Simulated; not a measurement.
Computed results, one entry a study.

## A hypothetical structure for TiNbBAs

It takes space group R3m (No. 160, trigonal). Conventional cell: a = 3.362 Å, b = 3.362 Å, c = 17.924 Å, α = 90.00°, β = 90.00°, γ = 120.00°. Nearest to Nb lie 3 B at 2.30 Å and 3 As at 2.64 Å. Nearest to As lie 3 Ti at 2.62 Å and 3 Nb at 2.64 Å. Nearest to Ti lie 3 B at 2.28 Å and 3 As at 2.62 Å. B has 3 Ti at 2.28 Å and 3 Nb at 2.30 Å nearest. Farther neighbours are not listed.

```yaml
method: DFT, r2SCAN, plane-wave PAW, files of the set soft_1, scalar-relativistic, no spin, cell and ions relaxed at zero pressure; PAW set soft_1
program: unnamed code
settings: cutoff 500 eV, 9×9×9 k-mesh, Fermi-Dirac occupations, smearing width 0.05 eV, PAW set soft 1
cost: 1 run, 60 s in all on 4 threads of Arm Neoverse V2, shared host (the runs of this entry)
notes: The runs have no spin, and magnetism wasn’t tested.
space_group_relaxed: R3m
conventional_cell: a = 3.362, b = 3.362, c = 17.924 Å; α = 90.0°, β = 90.0°, γ = 120.0°
volume_per_atom: 14.62 Å³ (guess 12.40)
```

TiNbBAs relaxes to R3m with a = 3.362, b = 3.362 and c = 17.924 Å. The guessed volume was 15 % too small.

[Logs are printed without paths, hosts, clocks, repeated set-up lines and the standing remarks that a program may print on its own settings, such as how far it seeks lower states.]

[Hosts, paths, dates, database ids (printed as entryN), source tags and the programs' standing remarks are cut or masked in the printed files.]
